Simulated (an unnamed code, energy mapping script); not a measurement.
**NaCrBr3 in a distorted perovskite structure: exchange couplings from total energies (octahedra turned by 18°)**

Aim: the exchange couplings of NaCrBr3 in a distorted perovskite structure from the energies of a few collinear orders, and the ordering temperature that they give.

Method: PBEsol with U = 3.32 eV on Cr d, ortho-atomic projectors; plane waves, U on orthogonalised atomic orbitals unless named otherwise, collinear spin, no spin–orbit coupling, in the unnamed code.

## Step 1: The structure

It takes space group P4/mbm (No. 127, tetragonal). Conventional cell: a = 6.985 Å, b = 6.985 Å, c = 5.193 Å, α = 90.00°, β = 90.00°, γ = 90.00°. Nearest to Na lie 8 Br at 3.09 to 3.49 Å. Nearest to Cr lie 6 Br at 2.60 Å. Nearest to Br lie 2 Cr at 2.60 Å and 4 Na at 3.49 Å. Br has 2 Cr at 2.60 Å and 2 Na at 3.09 Å nearest. perovskite prototype, lattice guessed from radii. Farther neighbours and most contacts between anions are not listed.

Coordinates:

```cif
data_structure
_symmetry_space_group_name_H-M 'P 1'
_symmetry_Int_Tables_number 1
_cell_length_a 6.9852
_cell_length_b 6.9852
_cell_length_c 5.1935
_cell_angle_alpha 90.000
_cell_angle_beta 90.000
_cell_angle_gamma 90.000
_cell_volume 253.41
loop_
_atom_site_label
_atom_site_type_symbol
_atom_site_fract_x
_atom_site_fract_y
_atom_site_fract_z
_atom_site_occupancy
Na1 Na 0.00000 0.50000 0.50000 1
Na2 Na 0.50000 0.00000 0.50000 1
Cr3 Cr 0.00000 0.00000 0.00000 1
Cr4 Cr 0.50000 0.50000 0.00000 1
Br5 Br 0.00000 0.00000 0.50000 1
Br6 Br 0.50000 0.50000 0.50000 1
Br7 Br 0.33123 0.16877 0.00000 1
Br8 Br 0.66877 0.83123 0.00000 1
Br9 Br 0.16877 0.66877 0.00000 1
Br10 Br 0.83123 0.33123 0.00000 1
```

This cell was built for the study (perovskite prototype, lattice guessed from radii), not taken from an experiment; the compound need not form in this structure.

The parent cell was relaxed beforehand in the unnamed code under PBEsol with U = 3.15 eV on Cr d, ortho-atomic projectors, from parallel moments.

This cell differs from the relaxed one by: octahedra turned by 18°. The bonds from the magnetic cation to the anions keep their length, so the cell shrinks in the plane.

The U corrects the self-interaction that lets semilocal functionals spread d and f electrons too far. Its value here is typed, not computed.

## Step 2: One set of occupation matrices for all orders

A corrected shell can settle in several orbital fillings. One parallel run, with an occupation width a fifth wider than the orders use, therefore is to supply the occupation matrices. All orders start from them.

The input, input.yaml:

```yaml
crystal:
  lattice:
    - [4.9392995072, 4.9392995072, 0.0]
    - [-4.9392995072, 4.9392995072, 0.0]
    - [0.0, 0.0, 5.193486846]
  atoms:
    - { symbol: Na, position: [0.0, 0.5, 0.5] }
    - { symbol: Na, position: [0.5, 0.0, 0.5] }
    - { symbol: Cr, position: [0.0, 0.0, 0.0], spin: 3.0 }
    - { symbol: Cr, position: [0.5, 0.5, 0.0], spin: 3.0 }
    - { symbol: Br, position: [0.0, 0.0, 0.5] }
    - { symbol: Br, position: [0.5, 0.5, 0.5] }
    - { symbol: Br, position: [0.331229924, 0.168770076, 0.0] }
    - { symbol: Br, position: [0.668770076, 0.831229924, 0.0] }
    - { symbol: Br, position: [0.168770076, 0.668770076, 0.0] }
    - { symbol: Br, position: [0.831229924, 0.331229924, 0.0] }
magnetization:
  spin_polarized: true
kpoints:
  mp_grid: { grid: [5, 5, 7] }
hamiltonian:
  xc: pbesol
  hubbard:
    sites: [{ species: Cr, l: d, u_eff: 3.32 }]
    projectors: ortho-atomic
scf:
  occupations: { method: fermi_dirac, width: 0.06 }
output:
  eigenvalues: true
```

The run is started by

```bash
> dft run input.yaml --threads 4 --pin off --max-ram 8192MiB --backend cpu --events-out ev --progress --plain --runs-dir out
```

Numbers of over 12 decimals in the logs are rounded to 6 here.

The program printed:

```text
Engine: dft, aarch64-unknown-linux-gnu
Pseudopotentials: kind: paw
Pseudopotential: Na, paw, valence charge 9, recommended cutoff 420 eV (normal), Na.paw
Pseudopotential: Cr, paw, valence charge 14, recommended cutoff 420 eV (normal), Cr.paw
Pseudopotential: Br, paw, valence charge 7, recommended cutoff 420 eV (normal), Br.paw
Functional definition: PBEsol
  exchange = pbesol_x
  correlation = pbesol_c
Crystal: 10 atoms, lattice volume = 253.408 Å³
Basis set: ecut = 420 eV, 4965 PW (Γ)
Bands: 57, of which v1, the nominal top of the filled ones, is band 44 counted from 1 (43 counted from 0)
Symmetry: 16 space group operations
Space group: P4/mbm (ITA 127), of the structure as read, at distance tolerance 6.3e-5 Å
Magnetic group: BNS 127.387 (UNI 1047), of the structure as read, at distance tolerance 6.3e-5 Å
k-points: 24 of 175
Non-local potential: Na, projectors of the file, l = 0: 3, l = 1: 2, l = 2: 1
Non-local potential: Cr, projectors of the file, l = 0: 3, l = 1: 2, l = 2: 3, l = 3: 1
Non-local potential: Br, projectors of the file, l = 0: 2, l = 1: 2, l = 2: 2
PAW form: soft (Blöchl's): semilocal exchange-correlation on the pseudo side does not see the compensation charge
PAW frozen core: Na, regenerated for the run's functional, and the local potential with it (the file was generated under x = pbe(κ = 0.804, μ = 0.219515), c = pbe(β = 0.066725))
PAW frozen core: Cr, regenerated for the run's functional, and the local potential with it (the file was generated under x = pbe(κ = 0.804, μ = 0.219515), c = pbe(β = 0.066725))
PAW frozen core: Br, regenerated for the run's functional, and the local potential with it (the file was generated under x = pbe(κ = 0.804, μ = 0.219515), c = pbe(β = 0.066725))
PAW one-centre angular grid: Na, 110 points (default); XC on 64 Gauss nodes
PAW one-centre angular grid: Cr, 590 points (default); XC on 64 Gauss nodes
PAW one-centre angular grid: Br, 110 points (default); XC on 64 Gauss nodes
Initial density: superposition of atomic densities (chi_scale 0.1, normalization cell, long waves kept (reshape's long-wave potential 0.00 eV rms))
Starting moments: Σ|m| = 6 μB on 2 of 10 sites
Initial wavefunctions: pseudopotential atomic-orbital guess
Functional: x = pbesol(κ = 0.804, μ = 0.123457), c = pbesol(β = 0.046)
SCF iter   1: F=—  HF=-26076.338060 eV  |F-HF|=—  |Δ(HF+E_count)|=         —  Δρ=5.63e-2 (↑5.63e-2 ↓2.24e-2)  dr2=1.13e1  dr2_m=1.95e0  M=8.000 μB ∫|m|=8.800 μB  β_m=1.00  ethr=3.10e-3  ⟨swp⟩=8.2  Hψ=11854  notcnv=0  defer=15
preconditioner: auto → Kerker (q_TF=auto, 2.287 Å⁻¹)  [metal: Δε(μ)=0.054 eV  Ē_g=8.821 eV  σ=0.060 eV  W_gap=0.21  n_scr=46 (ndim 8)  ℏωp=17.5 eV  f_vac=0.000  D(μ)=2.11/eV (n_scr^D=6)]
[...]
Symmetry: 8 space group operations
k-points: 28 of 175
[...]
Starting moments: Σ|m| = 6 μB on 2 of 10 sites; this step starts from the density that it was given
[...]
spin=Collinear: Kerker preconditioning applied to the charge; magnetization (m = ρ↑ − ρ↓) channel mixes plain (no charge-response kernel on spin).
[...]
an SCF along what the orbitals of the run's state read of its open shells (or to have them read: on a GPU, or by another smearing), with 8 of the crystal's symmetry operations given up (28 k-points in place of 24), reached no lower state that the run goes on to. This is no proof of a minimum
k-points: 36 of 175
[...]
spin=Collinear: Kerker preconditioning applied to the charge; magnetization (m = ρ↑ − ρ↓) channel mixes plain (no charge-response kernel on spin).
[...]
an SCF along what the orbitals of the run's state read of its open shells (or to have them read: on a GPU, or by another smearing), with 8 of the crystal's symmetry operations given up (36 k-points in place of 24), reached no lower state that the run goes on to. This is no proof of a minimum
SCF converged after 16 iterations
Magnetization: 8.0000 μB (48.0000 up, 40.0000 down)
Absolute magnetization: 8.8730 μB (∫|ρ↑−ρ↓|, with the PAW one-centre terms)
Spin contamination: 0.2563 ħ² per cell (⟨S²⟩ above its minimum at these occupations)
Per-site moments (μB) at R_I (Å): [(0.00446261, 1.272927), (0.00446261, 1.272927), (3.687675, 1.071157), (3.687675, 1.071157), (-0.042919, 1.071157), (-0.042919, 1.071157), (-0.061770, 1.071157), (-0.061770, 1.071157), (-0.061770, 1.071157), (-0.061770, 1.071157)]
Free energy (F): -26075.219874 eV
Harris-Foulkes:  -26075.219874 eV  (|F-HF|=1.42e-8)
Internal energy: -26075.201668 eV  (E = F + TS)
E sigma→0 (E₀):  -26075.210771 eV
Entropy (-TS):   -0.018207 eV (-1.821 meV/atom)
Fermi energy:    5.336086 eV
--- Per-component energies (eV) ---
  E_band       = -1136.118488
  E_kinetic    = 1730.645996
  E_local      = -8507.025242  (includes V_loc(G=0)·N_el)
  E_nonlocal   = 831.711456
  E_hartree    = 3267.872563
  E_xc         = -1921.003331
  E_vxc        = -1074.453271  (∫ρ·V_xc dr)
  E_hubbard    = 2.485067  (on-site DFT+U / exact-exchange correction)
  E_vhub       = -10.873197  (the Hubbard potential's part of the band-sum identity)
  E_paw        = -16070.181451  (= ΣΔE_a)
  E_vpaw       = -641.868502  (= ΣTr[D̂ρ^β])
  E_aug_tail   = 0.000692  (compensation charges beyond the density's cutoff)
  E_ewald      = -5410.690426
  E_core_change = 0.983009  (= ΣΔE_core)
  E_smearing   = -0.018207  (= −TS)
  E_closure    = 0.000000  (closes the sum)
  Σ components = -26075.219874   (vs F -26075.219874, Δ=0.00e0)
--- Band table (eV; the first three rows and the last of 48) ---
  k-point 0 ↑: bands = [... 40 lower, 3.0206, 3.1569, 3.6990, 3.6990, 3.7542, 3.7542, 4.0419, 4.1998, ... 9 higher]
  k-point 1 ↑: bands = [... 40 lower, 3.1907, 3.1907, 3.7005, 3.7005, 3.7438, 3.7438, 4.3958, 4.5092, ... 9 higher]
  k-point 2 ↑: bands = [... 40 lower, 3.5120, 3.5120, 3.6999, 3.6999, 3.7288, 3.7288, 4.4004, 5.0527, ... 9 higher]
  k-point 23 ↓: bands = [... 40 lower, 8.7521, 8.8576, 9.2738, 9.4181, 9.4237, 9.4312, 9.5245, 9.5350, ... 9 higher]
Occupation matrices written to <dir>
```

Elapsed: 4.8 min, on 4 threads of Arm Neoverse N1, shared host; peak memory 2.5 GiB.

The column dr2 measures how far the density is from self-consistency, as an energy; F and HF (Harris–Foulkes) agree once it is small.

Numbers from this step:

* final state: ferromagnetic
* electrons in the corrected shells: 4.772, 4.772 e
* largest moment: 3.688 μB

## Step 3: Parallel start in cell A (10 atoms)

Each cell gets its own parallel run on the same mesh, so that most of the mesh error cancels in the differences.

This run holds the same structure in another cell (a 6.985 → 5.193 Å, c 5.193 → 6.985 Å).

The input, input.yaml:

```yaml
crystal:
  lattice:
    - [0.0, 0.0, 5.193486846]
    - [4.9392995072, 4.9392995072, 0.0]
    - [-4.9392995072, 4.9392995072, 0.0]
  atoms:
    - { symbol: Na, position: [0.5, 0.0, 0.5] }
    - { symbol: Na, position: [0.5, 0.5, 0.0] }
    - { symbol: Cr, position: [0.0, 0.0, 0.0], spin: 3.0 }
    - { symbol: Cr, position: [0.0, 0.5, 0.5], spin: 3.0 }
    - { symbol: Br, position: [0.5, 0.0, 0.0] }
    - { symbol: Br, position: [0.5, 0.5, 0.5] }
    - { symbol: Br, position: [0.0, 0.331229924, 0.168770076] }
    - { symbol: Br, position: [0.0, 0.668770076, 0.831229924] }
    - { symbol: Br, position: [0.0, 0.168770076, 0.668770076] }
    - { symbol: Br, position: [0.0, 0.831229924, 0.331229924] }
magnetization:
  spin_polarized: true
kpoints:
  mp_grid: { grid: [7, 5, 5] }
hamiltonian:
  xc: pbesol
  hubbard:
    sites:
      - { species: Cr, l: d, u_eff: 3.32 }
      - { site: 2, l: d, u_eff: 3.32, starting_ns: [{ spin: up, occupation_matrix: cr3_major }, { spin: down, occupation_matrix: cr3_minor }] }
      - { site: 3, l: d, u_eff: 3.32, starting_ns: [{ spin: up, occupation_matrix: cr4_major }, { spin: down, occupation_matrix: cr4_minor }] }
    projectors: ortho-atomic
    occupation_matrices:
      cr3_major:
        matrix:
          - [0.726, 0.0, 0.0, 0.0, 0.0]
          - [0.0, 0.994, 0.0, 0.0, 0.0]
          - [0.0, 0.0, 0.994, 0.0, 0.0]
          - [0.0, 0.0, 0.0, 0.816, 0.135]
          - [0.0, 0.0, 0.0, 0.135, 0.886]
      cr3_minor:
        matrix:
          - [0.119, 0.0, 0.0, 0.0, 0.0]
          - [0.0, 0.038, 0.0, 0.0, 0.0]
          - [0.0, 0.0, 0.038, 0.0, 0.0]
          - [0.0, 0.0, 0.0, 0.1, -0.038]
          - [0.0, 0.0, 0.0, -0.038, 0.062]
      cr4_major:
        matrix:
          - [0.726, 0.0, 0.0, 0.0, 0.0]
          - [0.0, 0.994, 0.0, 0.0, 0.0]
          - [0.0, 0.0, 0.994, 0.0, 0.0]
          - [0.0, 0.0, 0.0, 0.816, -0.135]
          - [0.0, 0.0, 0.0, -0.135, 0.886]
      cr4_minor:
        matrix:
          - [0.119, 0.0, 0.0, 0.0, 0.0]
          - [0.0, 0.038, 0.0, 0.0, 0.0]
          - [0.0, 0.0, 0.038, 0.0, 0.0]
          - [0.0, 0.0, 0.0, 0.1, 0.038]
          - [0.0, 0.0, 0.0, 0.038, 0.062]
scf:
  occupations: { method: fermi_dirac, width: 0.05 }
output:
  eigenvalues: true
```

The program printed:

```text
[...]
Crystal: 10 atoms, lattice volume = 253.408 Å³
Basis set: ecut = 420 eV, 4965 PW (Γ)
Bands: 57, of which v1, the nominal top of the filled ones, is band 44 counted from 1 (43 counted from 0)
Symmetry: 16 space group operations
[...]
k-points: 24 of 175
[...]
Starting moments: Σ|m| = 6 μB on 2 of 10 sites
[...]
SCF iter   1: F=—  HF=-26076.744558 eV  |F-HF|=—  |Δ(HF+E_count)|=         —  Δρ=5.44e-2 (↑5.44e-2 ↓2.28e-2)  dr2=9.64e0  dr2_m=1.99e0  M=8.000 μB ∫|m|=8.844 μB  β_m=1.00  ethr=3.10e-3  ⟨swp⟩=8.4  Hψ=11882  notcnv=0  defer=16
[...]
SCF iter  15: F=-26075.217142 eV  HF=-26075.217141 eV  |F-HF|=1.89e-9  |Δ(HF+E_count)|=   4.45e-8  Δρ=1.48e-6 (↑1.48e-6 ↓1.41e-6)  dr2=3.28e-8  dr2_m=2.42e-10  M=8.000 μB ∫|m|=8.885 μB  ethr=1.14e-10  ⟨swp⟩=11.5  Hψ=8342  notcnv=0
SCF 1 converged in 15 iterations: F = -26075.217142 eV  dr2 = 3.28e-8
[...]
SCF converged after 15 iterations
Magnetization: 8.0000 μB (48.0000 up, 40.0000 down)
Absolute magnetization: 8.8734 μB (∫|ρ↑−ρ↓|, with the PAW one-centre terms)
[...]
Per-site moments (μB) at R_I (Å): [(0.00446619, 1.272927), (0.00446619, 1.272927), (3.687730, 1.071157), (3.687730, 1.071157), (-0.043061, 1.071157), (-0.043061, 1.071157), (-0.061739, 1.071157), (-0.061739, 1.071157), (-0.061739, 1.071157), (-0.061739, 1.071157)]
Free energy (F): -26075.217142 eV
[...]
Internal energy: -26075.204947 eV  (E = F + TS)
E sigma→0 (E₀):  -26075.211044 eV
Entropy (-TS):   -0.012194 eV (-1.219 meV/atom)
Fermi energy:    5.337894 eV
[...]
--- Specified on-site occupations, and those of the state reported ---
  electrons in the specified blocks: 9.5460 specified, 9.5443 found
  site 3 (l=d) ↑: largest change of an orbital's occupation 0.0014; electrons 4.4160 specified, 4.4159 found; spectral distance 0.0009
[...]
site 3 (l=d) ↓: largest change of an orbital's occupation 0.0003; electrons 0.3570 specified, 0.3563 found; spectral distance 0.0004
[...]
--- Band table (eV; the first three rows and the last of 48) ---
  k-point 0 ↑: bands = [... 40 lower, 3.0204, 3.1580, 3.6993, 3.6993, 3.7541, 3.7541, 4.0438, 4.2016, ... 9 higher]
  k-point 1 ↑: bands = [... 40 lower, 3.0584, 3.1213, 3.4957, 3.6897, 3.7032, 3.7856, 4.1347, 4.1935, ... 9 higher]
  k-point 2 ↑: bands = [... 40 lower, 3.1485, 3.2958, 3.5248, 3.5700, 3.6431, 3.8014, 4.1722, 4.1784, ... 9 higher]
  k-point 23 ↓: bands = [... 40 lower, 8.7524, 8.8579, 9.2737, 9.4179, 9.4238, 9.4309, 9.5258, 9.5365, ... 9 higher]
Occupation matrices written to <dir>
```

The job ended after 36 s (4 threads; peak memory 1.1 GiB).

Spin moment in the sphere by atom:

| atom | spin moment in the sphere (μB) |
| --- | --- |
| Na1 | 0.00 |
| Na2 | 0.00 |
| Cr3 | 3.69 |
| Cr4 | 3.69 |
| Br5 | -0.04 |
| Br6 | -0.04 |
| Br7 | -0.06 |
| Br8 | -0.06 |
| Br9 | -0.06 |
| Br10 | -0.06 |

The run ends ferromagnetic.

## Step 4: Order 2: compensated +−, cell A of 10 atoms

This order reverses 4 of the 4 neighbours at 4.94 Å, counted for an average magnetic atom.

Edit input.yaml of step 3 so:

```diff
@@ -9,3 +9,3 @@
     - { symbol: Cr, position: [0.0, 0.0, 0.0], spin: 3.0 }
-    - { symbol: Cr, position: [0.0, 0.5, 0.5], spin: 3.0 }
+    - { symbol: Cr, position: [0.0, 0.5, 0.5], spin: -3.0 }
     - { symbol: Br, position: [0.5, 0.0, 0.0] }
@@ -26,3 +26,3 @@
       - { site: 2, l: d, u_eff: 3.32, starting_ns: [{ spin: up, occupation_matrix: cr3_major }, { spin: down, occupation_matrix: cr3_minor }] }
-      - { site: 3, l: d, u_eff: 3.32, starting_ns: [{ spin: up, occupation_matrix: cr4_major }, { spin: down, occupation_matrix: cr4_minor }] }
+      - { site: 3, l: d, u_eff: 3.32, starting_ns: [{ spin: up, occupation_matrix: cr4_minor }, { spin: down, occupation_matrix: cr4_major }] }
     projectors: ortho-atomic
```

The program printed:

```text
[...]
Crystal: 10 atoms, lattice volume = 253.408 Å³
Basis set: ecut = 420 eV, 4965 PW (Γ)
Bands: 57, of which v1, the nominal top of the filled ones, is band 44 counted from 1 (43 counted from 0)
Symmetry: 8 space group operations
[...]
k-points: 28 of 175
[...]
Starting moments: Σ|m| = 6 μB on 2 of 10 sites
Starting magnetic order: altermagnet, g-wave, planar spin-momentum locking; spin-degenerate planes through Γ normal to [0 0 1], [0 1 -1], [0 1 0], [0 1 1] of the run's lattice
[...]
SCF iter   1: F=—  HF=-26076.395010 eV  |F-HF|=—  |Δ(HF+E_count)|=         —  Δρ=4.18e-2 (↑4.18e-2 ↓4.18e-2)  dr2=1.04e1  dr2_m=1.90e0  M=0.000 μB ∫|m|=8.664 μB  β_m=1.00  ethr=3.10e-3  ⟨swp⟩=6.4  Hψ=12773  notcnv=0  defer=143
[...]
SCF iter  19: F=—  HF=-26075.265676 eV  |F-HF|=—  |Δ(HF+E_count)|=   7.44e-2  Δρ=1.73e-2 (↑1.73e-2 ↓1.62e-2)  dr2=3.54e0  dr2_m=9.97e-2  M=-1.143 μB ∫|m|=8.522 μB  β_m=0.30  ethr=2.65e-5  ⟨swp⟩=1.9  Hψ=3084  notcnv=0  defer=242
[...]
spin-set hold released at iteration 19 (site moments' squared step at or under half its running peak, from the soft ceiling on): the magnetisation degrees of freedom join the quasi-Newton model from the next iteration; the mixer history was flushed
SCF iter  20: F=—  HF=-26074.816253 eV  |F-HF|=—  |Δ(HF+E_count)|=   4.49e-1  Δρ=8.84e-3 (↑8.84e-3 ↓6.47e-3)  dr2=1.49e-1  dr2_m=7.24e-2  M=-0.632 μB ∫|m|=8.549 μB  β_m=0.31  ethr=2.65e-5  ⟨swp⟩=4.1  Hψ=7668  notcnv=0  defer=261
[...]
SCF iter  31: F=-26074.850821 eV  HF=-26074.850821 eV  |F-HF|=1.71e-8  |Δ(HF+E_count)|=   1.72e-8  Δρ=1.30e-6 (↑1.30e-6 ↓1.22e-6)  dr2=2.05e-8  dr2_m=1.09e-9  M=-0.477 μB ∫|m|=8.490 μB  ethr=1.14e-10  ⟨swp⟩=11.5  Hψ=13186  notcnv=0
SCF 1 converged in 31 iterations: F = -26074.850821 eV  dr2 = 2.05e-8
[...]
SCF converged after 31 iterations
Magnetization: -0.4770 μB (43.7615 up, 44.2385 down)
Absolute magnetization: 8.4813 μB (∫|ρ↑−ρ↓|, with the PAW one-centre terms)
[...]
Per-site moments (μB) at R_I (Å): [(-7.375256724862881e-5, 1.272927), (-7.375256724770093e-5, 1.272927), (3.448352, 1.071157), (-3.762004, 1.071157), (-0.00794267, 1.071157), (0.040318, 1.071157), (-0.019619, 1.071157), (-0.019619, 1.071157), (-0.019619, 1.071157), (-0.019619, 1.071157)]
Free energy (F): -26074.850821 eV
[...]
Internal energy: -26074.827182 eV  (E = F + TS)
E sigma→0 (E₀):  -26074.839001 eV
Entropy (-TS):   -0.023639 eV (-2.364 meV/atom)
Fermi energy:    5.414040 eV
[...]
--- Specified on-site occupations, and those of the state reported ---
  electrons in the specified blocks: 9.5460 specified, 9.4851 found
[...]
--- Band table (eV; the first three rows and the last of 56) ---
  k-point 0 ↑: bands = [... 40 lower, 3.0438, 3.3118, 3.6846, 3.6846, 5.6559, 7.4966, 8.6533, 9.0007, ... 9 higher]
  k-point 1 ↑: bands = [... 40 lower, 3.1984, 3.2085, 3.5144, 3.6595, 5.7088, 7.8316, 8.8292, 9.0022, ... 9 higher]
  k-point 2 ↑: bands = [... 40 lower, 3.2667, 3.3194, 3.4002, 3.6513, 5.7563, 8.5453, 8.9903, 9.1666, ... 9 higher]
  k-point 27 ↓: bands = [... 40 lower, 3.8753, 3.8896, 3.9449, 5.4495, 6.1613, 8.1870, 8.5079, 8.8317, ... 9 higher]
Occupation matrices written to <dir>
```

Wall time 75 s (4 threads); peak memory 1.1 GiB; 4.2 min of CPU time.

Spin moment in the sphere by atom:

```
atom  spin moment in the sphere (μB)
 Na1                            0.00
 Na2                            0.00
 Cr3                            3.45
 Cr4                           -3.76
 Br5                           -0.01
 Br6                            0.04
 Br7                           -0.02
 Br8                           -0.02
 Br9                           -0.02
Br10                           -0.02
```

The run ends ferrimagnetic, 186.02 meV a magnetic atom above the parallel order of its cell, a difference that unlike orbital or electronic states can set, not exchange alone (energies taken at zero occupation width, not the printed F).

## Step 5: The fit

Each energy difference is a sum of couplings weighted by the pairs that the order reverses. A few near shells are fitted to the differences by least squares. Energies are those extrapolated to zero occupation width, not the free energies F.

The orders that converged (zero: parallel moments in the same cell):

| order | atoms | energy (meV a magnetic atom) | moments (μB) | moments kept as typed | opposed neighbours at 4.94 Å |
| --- | --- | --- | --- | --- | --- |
| parallel | 10 | 0.00 | 3.69 | yes | 0 |
| compensated +− | 10 | 186.02 | 3.45 to 3.76 | yes | 4 |

Fitted to E = −Σ J e·e over ordered pairs of unit vectors (J > 0 favours parallel moments):

```
 pair  distance (Å)  neighbours  J (meV)
Cr–Cr          4.94           4     23.3
```

## Step 6: Outcome

```yaml
couplings: not to be trusted
```

Between the runs the occupations of the corrected shell change by more than 0.2 electrons in one orbital, or the parallel runs differ in their moments. Whether a run was caught in another orbital state or the shell answers to the reversal itself, the energy differences hold more than the exchange of fixed moments, so a Heisenberg reading is in doubt. The cell was built from a prototype and relaxed before the change was imposed without further relaxation; a distortion that needs a larger cell, or another structure that the compound may prefer, is not captured.

[Logs and program files are shortened in this print: banners, set-up blocks, solver, clock and traceback lines can be left out without a mark of their own.]

[Logs are printed without paths, hosts, clocks, repeated set-up lines and the standing remarks that a program may print on its own settings, such as how far it seeks lower states.]

[Hosts, paths, dates, database ids (printed as entryN), source tags and the programs' standing remarks are cut or masked in the printed files.]

[Where a cell is said to come from a database of computed structures, the database is the Materials Project.]
